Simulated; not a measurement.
# Hybrid functionals on random alloy of the monoclinic HfO2 with Si on Hf sites line, x = 0.1875 (96 atoms)

Aim: see how levels and forces of random alloy of the monoclinic HfO2 with Si on Hf sites line, x = 0.1875 (96 atoms) change from semilocal to hybrid functionals, and at what cost.

Method: Kohn-Sham DFT, PBE, PAW (set soft_2), plane waves.

### Step 1. Starting point

The cell holds 96 atoms: 26 Hf, 6 Si and 64 O. Its edges and angles: a = 10.145 Å, b = 10.243 Å, c = 10.500 Å, α = 90.0°, β = 99.6°, γ = 90.0°. It derives from HfO2 (monoclinic HfO2 with Si on Hf sites) and SiO2, repeated 2×2×2. Monoclinic HfO2 with Si on Hf sites: 96 atoms, 6 of 32 Hf sites given to Si at random, cell and internal coordinates interpolated linearly between the end members (Vegard's rule); not relaxed, displaced by a Gaussian of 0.02 Å. Lattice constants are starting values near those of PBE.

Before any run, some limits are plain. The host structure and its lattice constant were typed by rule, without a check against the phase diagram. The Brillouin zone is sampled at Γ only, in a cell whose shortest periodic width is 10 Å. The levels lack spin–orbit coupling, which is large for the heavy elements here.

### Step 2. Plane-wave single point

The first run fixes the reference, at a cutoff of 420 eV.

input.yaml

```yaml
crystal:
  lattice:
    - [10.14472, 0.0, 0.0]
    - [0.0, 10.2434, 0.0]
    - [-1.75107, 0.0, 10.35294]
  atoms:
    - { symbol: Hf, position: [0.14078, 0.01866, 0.10298] }
    - { symbol: Hf, position: [0.35937, 0.27154, 0.14155] }
    - { symbol: Si, position: [0.3658, 0.47866, 0.39662] }
    - { symbol: Hf, position: [0.13657, 0.233, 0.35002] }
    - { symbol: O, position: [0.03674, 0.16525, 0.17569] }
    - { symbol: O, position: [0.46054, 0.41566, 0.0748] }
    - { symbol: O, position: [0.46272, 0.33514, 0.32437] }
    - { symbol: O, position: [0.03942, 0.08576, 0.42447] }
    - { symbol: O, position: [0.22624, 0.37767, 0.23976] }
    - { symbol: O, position: [0.27383, 0.12848, 0.01102] }
    - { symbol: O, position: [0.27391, 0.12023, 0.25867] }
    - { symbol: O, position: [0.22283, 0.36969, 0.48998] }
    - { symbol: Hf, position: [0.1361, 0.02031, 0.60721] }
    - { symbol: Si, position: [0.36342, 0.26948, 0.64429] }
    - { symbol: Hf, position: [0.36079, 0.48345, 0.8961] }
    - { symbol: Hf, position: [0.13719, 0.23052, 0.85806] }
    - { symbol: O, position: [0.03734, 0.16721, 0.67408] }
    - { symbol: O, position: [0.46219, 0.41377, 0.57583] }
    - { symbol: O, position: [0.46287, 0.33515, 0.82812] }
    - { symbol: O, position: [0.03913, 0.08456, 0.92521] }
    - { symbol: O, position: [0.22318, 0.38145, 0.74099] }
    - { symbol: O, position: [0.27489, 0.12995, 0.50985] }
    - { symbol: O, position: [0.27846, 0.12397, 0.76422] }
    - { symbol: O, position: [0.22158, 0.36818, 0.98903] }
    - { symbol: Hf, position: [0.13817, 0.52156, 0.10461] }
    - { symbol: Hf, position: [0.35854, 0.76925, 0.1476] }
    - { symbol: Si, position: [0.36263, 0.98164, 0.39557] }
    - { symbol: Hf, position: [0.13749, 0.73051, 0.35479] }
    - { symbol: O, position: [0.03717, 0.66623, 0.1722] }
    - { symbol: O, position: [0.46412, 0.91624, 0.07868] }
    - { symbol: O, position: [0.46524, 0.83436, 0.32578] }
    - { symbol: O, position: [0.03577, 0.58483, 0.42365] }
    - { symbol: O, position: [0.22362, 0.87909, 0.2388] }
    - { symbol: O, position: [0.27728, 0.62813, 0.01237] }
    - { symbol: O, position: [0.27593, 0.62216, 0.25788] }
    - { symbol: O, position: [0.22452, 0.87245, 0.48816] }
    - { symbol: Hf, position: [0.13677, 0.51991, 0.60135] }
    - { symbol: Hf, position: [0.36258, 0.7715, 0.64434] }
    - { symbol: Hf, position: [0.36293, 0.97759, 0.89593] }
    - { symbol: Si, position: [0.1347, 0.73234, 0.85479] }
    - { symbol: O, position: [0.03738, 0.66449, 0.67596] }
    - { symbol: O, position: [0.46729, 0.91237, 0.57889] }
    - { symbol: O, position: [0.46581, 0.83466, 0.82418] }
    - { symbol: O, position: [0.0385, 0.58365, 0.92233] }
    - { symbol: O, position: [0.22234, 0.88007, 0.74153] }
    - { symbol: O, position: [0.27389, 0.63002, 0.50779] }
    - { symbol: O, position: [0.27702, 0.62109, 0.75964] }
    - { symbol: O, position: [0.22455, 0.8727, 0.99145] }
    - { symbol: Hf, position: [0.63882, 0.02012, 0.10415] }
    - { symbol: Hf, position: [0.8637, 0.2703, 0.14732] }
    - { symbol: Hf, position: [0.86199, 0.4754, 0.39801] }
    - { symbol: Si, position: [0.64203, 0.23101, 0.35381] }
    - { symbol: O, position: [0.53674, 0.16577, 0.17353] }
    - { symbol: O, position: [0.96046, 0.41499, 0.07457] }
    - { symbol: O, position: [0.96366, 0.33342, 0.32746] }
    - { symbol: O, position: [0.53673, 0.08593, 0.42391] }
    - { symbol: O, position: [0.7286, 0.3753, 0.23875] }
    - { symbol: O, position: [0.77719, 0.13394, 0.00952] }
    - { symbol: O, position: [0.77603, 0.12056, 0.26257] }
    - { symbol: O, position: [0.72383, 0.37233, 0.48938] }
    - { symbol: Si, position: [0.63541, 0.02046, 0.60497] }
    - { symbol: Hf, position: [0.86459, 0.26963, 0.64481] }
    - { symbol: Hf, position: [0.86345, 0.48062, 0.89654] }
    - { symbol: Hf, position: [0.63773, 0.23242, 0.85471] }
    - { symbol: O, position: [0.54097, 0.16817, 0.67477] }
    - { symbol: O, position: [0.95993, 0.41718, 0.57731] }
    - { symbol: O, position: [0.96447, 0.33604, 0.82573] }
    - { symbol: O, position: [0.53928, 0.0829, 0.92728] }
    - { symbol: O, position: [0.72132, 0.37556, 0.73681] }
    - { symbol: O, position: [0.7744, 0.12681, 0.51378] }
    - { symbol: O, position: [0.77523, 0.11838, 0.76215] }
    - { symbol: O, position: [0.72364, 0.36859, 0.99169] }
    - { symbol: Hf, position: [0.63945, 0.519, 0.10672] }
    - { symbol: Hf, position: [0.86267, 0.77301, 0.14697] }
    - { symbol: Hf, position: [0.86492, 0.98036, 0.39364] }
    - { symbol: Hf, position: [0.64251, 0.72908, 0.35362] }
    - { symbol: O, position: [0.5357, 0.6656, 0.17397] }
    - { symbol: O, position: [0.964, 0.91729, 0.07996] }
    [... 12 atom lines left out ...]
    - { symbol: O, position: [0.9649, 0.83701, 0.82797] }
    - { symbol: O, position: [0.53846, 0.58229, 0.92182] }
    - { symbol: O, position: [0.72157, 0.88141, 0.73951] }
    - { symbol: O, position: [0.77811, 0.62747, 0.50915] }
    - { symbol: O, position: [0.77571, 0.6228, 0.76012] }
    - { symbol: O, position: [0.72498, 0.87103, 0.99034] }
kpoints:
  mp_grid: { grid: [1, 1, 1] }
hamiltonian:
  xc: pbe
scf:
  occupations: { method: gaussian, width: 0.025 }
output:
  forces: true
  stress: true
  populations: true
  dos:
    method: { smearing: { sigma: 0.08 } }
    de: 0.1
    projected: { site_lists: { Hf: [Hf], O: [O], Si: [Si] } }
  eigenvalues: true
  write_density: true
  write_potential: true
  volumetric_format: npy
```

Run with:

```console
> dft run input.yaml --threads 4 --pin off --max-ram 8192MiB --backend cpu --events-out ev --progress --plain --runs-dir out
```

Numbers of over 12 decimals in the logs are rounded to 6 here.

The log of the run:

```text
Engine: dft, aarch64-unknown-linux-gnu
Pseudopotentials: kind: paw
Pseudopotential: Hf, paw, valence charge 26, recommended cutoff 420 eV (normal), Hf.paw
Pseudopotential: Si, paw, valence charge 4, recommended cutoff 420 eV (normal), Si.paw
Pseudopotential: O, paw, valence charge 6, recommended cutoff 420 eV (normal), O.paw
[... 5 lines on functional and potentials left out ...]
Crystal: 96 atoms, lattice volume = 1075.841 Å³
Basis set: ecut = 420 eV, 21015 PW (Γ), exchange–correlation on 144×144×144 points (8 copies of the dense FFT grid, shifted against one another)
Bands: 651, of which v1, the nominal top of the filled ones, is band 542 counted from 1 (541 counted from 0)
Symmetry: 1 space group operations
Space group: P1 (ITA 1), of the structure as read, at distance tolerance 1.0e-4 Å
k-points: 1
[... 7 lines on functional and potentials left out ...]
Initial density: superposition of atomic densities (neutral atoms: chi_scale 0, normalization atom), corrected by the library's trained network
Initial wavefunctions: pseudopotential atomic-orbital guess
Functional: x = pbe(κ = 0.804, μ = 0.219515), c = pbe(β = 0.066725)
SCF iter   1: F=—  HF=-449019.586051 eV  |F-HF|=—  |Δ(HF+E_count)|=         —  Δρ=4.63e-3  dr2=2.84e-1  ethr=1.77e-3  ⟨swp⟩=6.0  Hψ=2007  notcnv=0  defer=95
preconditioner: auto → Resta (q_TF=auto, 2.732 Å⁻¹)  ε∞=5.3  [insulator: Δε(μ)=1.957 eV  Ē_g=17.486 eV  σ=0.025 eV  W_gap=1.00  n_scr=370 (ndim 8)  ℏωp=36.4 eV  f_vac=0.063  D(μ)=0.00/eV (n_scr^D=0)  ε∞_Penn≈5.3]
SCF iter   2: F=—  HF=-449019.548596 eV  |F-HF|=—  |Δ(HF+E_count)|=   3.75e-2  Δρ=2.41e-3  dr2=6.48e-2  ethr=2.62e-5  ⟨swp⟩=2.0  Hψ=1191  notcnv=0  defer=103
SCF iter   3: F=—  HF=-449019.542844 eV  |F-HF|=—  |Δ(HF+E_count)|=   5.75e-3  Δρ=1.05e-3  dr2=1.42e-2  ethr=5.98e-6  ⟨swp⟩=2.0  Hψ=929  notcnv=0  defer=103
SCF iter   4: F=—  HF=-449019.540704 eV  |F-HF|=—  |Δ(HF+E_count)|=   2.14e-3  Δρ=3.03e-4  dr2=1.10e-3  ethr=1.31e-6  ⟨swp⟩=2.0  Hψ=987  notcnv=0  defer=103
SCF iter   5: F=—  HF=-449019.540745 eV  |F-HF|=—  |Δ(HF+E_count)|=   4.12e-5  Δρ=2.17e-4  dr2=4.38e-4  ethr=1.02e-7  ⟨swp⟩=2.0  Hψ=986  notcnv=0  defer=103
SCF iter   6: F=—  HF=-449019.540638 eV  |F-HF|=—  |Δ(HF+E_count)|=   1.07e-4  Δρ=5.35e-5  dr2=2.79e-5  ethr=4.04e-8  ⟨swp⟩=2.0  Hψ=986  notcnv=0  defer=103
SCF iter   7: F=—  HF=-449019.542335 eV  |F-HF|=—  |Δ(HF+E_count)|=   1.70e-3  Δρ=2.81e-5  dr2=7.63e-6  ethr=2.58e-9  ⟨swp⟩=2.0  Hψ=1087  notcnv=0  defer=103
SCF iter   8: F=—  HF=-449019.542336 eV  |F-HF|=—  |Δ(HF+E_count)|=   1.78e-6  Δρ=1.32e-5  dr2=1.79e-6  ethr=7.04e-10  ⟨swp⟩=2.0  Hψ=1087  notcnv=0  defer=103
SCF iter   9: F=—  HF=-449019.542337 eV  |F-HF|=—  |Δ(HF+E_count)|=   4.22e-7  Δρ=4.52e-6  dr2=2.29e-7  ethr=1.65e-10  ⟨swp⟩=2.0  Hψ=986  notcnv=0  defer=103
SCF iter  10: F=-449019.542337 eV  HF=-449019.542337 eV  |F-HF|=3.70e-8  |Δ(HF+E_count)|=   8.32e-8  Δρ=2.87e-6  dr2=7.80e-8  ethr=9.23e-12  ⟨swp⟩=15.0  Hψ=5298  notcnv=0
SCF 1 converged in 10 iterations: F = -449019.542337 eV  dr2 = 7.80e-8
  greatest PAW one-centre occupation: 0.999 electrons in one spin orbital (limit 2), on the Hf atom at site 3 (counted from 0), in its partial waves of l = 0
SCF converged after 10 iterations
Free energy (F): -449019.542337 eV
Harris-Foulkes:  -449019.542337 eV  (|F-HF|=3.70e-8)
Internal energy: -449019.542337 eV  (E = F + TS)
E sigma→0 (E₀):  -449019.542337 eV
Fermi energy:    14.107579 eV
--- Per-component energies (eV) ---
  E_band       = -426.234001
  E_kinetic    = 22467.155501
  E_local      = -184246.954669  (includes V_loc(G=0)·N_el)
  E_nonlocal   = -29111.503611
  E_hartree    = 84500.099214
  E_xc         = -12864.670206
  E_vxc        = -13244.903669  (∫ρ·V_xc dr)
  E_paw        = -193317.330707  (= ΣΔE_a)
  E_vpaw       = 34709.624508  (= ΣTr[D̂ρ^β])
  E_aug_tail   = 0.158431  (compensation charges beyond the density's cutoff)
  E_ewald      = -136446.496289
  E_smearing   = -0.000000  (= −TS)
  E_closure    = 0.000000  (closes the sum)
  Σ components = -449019.542337   (vs F -449019.542337, Δ=0.00e0)
--- Forces (eV/Å), atoms counted from 1 ---
  atom   1  Hf    -0.30726214     0.35202472     0.87015707
  atom   2  Hf     0.61375555    -0.32055888     0.96162487
  atom   3  Si     2.00116315    -0.86619295     1.15511351
  atom   4  Hf     1.14987455    -0.67846652     1.30295161
  atom   5  O     -0.18039010    -0.09068295    -0.79335855
  atom   6  O      0.82982906     0.49625676     0.17965466
  atom   7  O      0.30060391     0.89493469     1.34973609
  atom   8  O     -0.80167816    -0.46981727    -0.22780253
  atom   9  O      0.11063453     0.84743629     0.43071901
  atom  10  O      0.66718828    -0.24503666    -0.07617627
  atom  11  O      1.01663317    -1.82930431     1.65337142
  atom  12  O      1.39484758     0.69083992    -0.11811087
  atom  13  Hf     0.88631432     0.71188913    -0.29681649
  atom  14  Si     1.51813267     0.30405923     0.62442373
[...]
atom  95  O      0.18123441     0.09010311     0.09901814
  atom  96  O     -0.05691479     0.07673822    -0.13669669
  max |Σ_I F_I| component: 9.97e-5 eV/Å
--- Stress (GPa, compression-positive) ---
        2.706881      -0.373585       1.040521
       -0.373585       2.513096       0.161753
        1.040521       0.161753       4.177451
  P = ⅓ Tr σ = 3.1325 GPa (31.325 kbar)
--- Band table (eV) ---
  k-point 0: bands = ["-47.3864", "-47.3494", "-47.3484", "-47.3440", [... 635 levels ...], "21.2559", "21.2793", "21.3210", "21.4049", "21.4384", "21.4782", "21.5121", "21.5803", "21.6070", "21.6301", "21.6716", "21.7225"]
--- Löwdin populations: 96 sites ---
  site symbol       q [e]
     0     Hf     24.5986
     1     Hf     24.5903
     2     Si      2.6018
[...]
95      O      6.6765
  spilling = 0.003083 (of n_electrons = 1084.000000)
```

Elapsed: 43 s, on 4 threads of Arm Neoverse V1, shared host; peak memory 2 GiB.

Numbers from this run:

| Quantity | Value |
| --- | --- |
| free energy | -449019.5423 eV |
| free energy per atom | -4677.2869 eV/atom |
| SCF cycles | 10 |
| pressure | 3.132 GPa |
| r.m.s. force component | 0.9095 eV/Å |
| longest force | 3.91 eV/Å |
| Fermi energy | 14.11 eV |
| gap (highest filled to lowest empty level) | 1.911 eV |
| spilling of the projection | 0.003083 |

The r.m.s. force component of 0.91 eV/Å and the pressure of 3.1 GPa set the scale for the differences below.

(Continued in part 2 of 3.)

[Logs are printed without paths, hosts, clocks, repeated set-up lines and the standing remarks that a program may print on its own settings, such as how far it seeks lower states.]

[Hosts, paths, dates, database ids (printed as entryN), source tags and the programs' standing remarks are cut or masked in the printed files.]
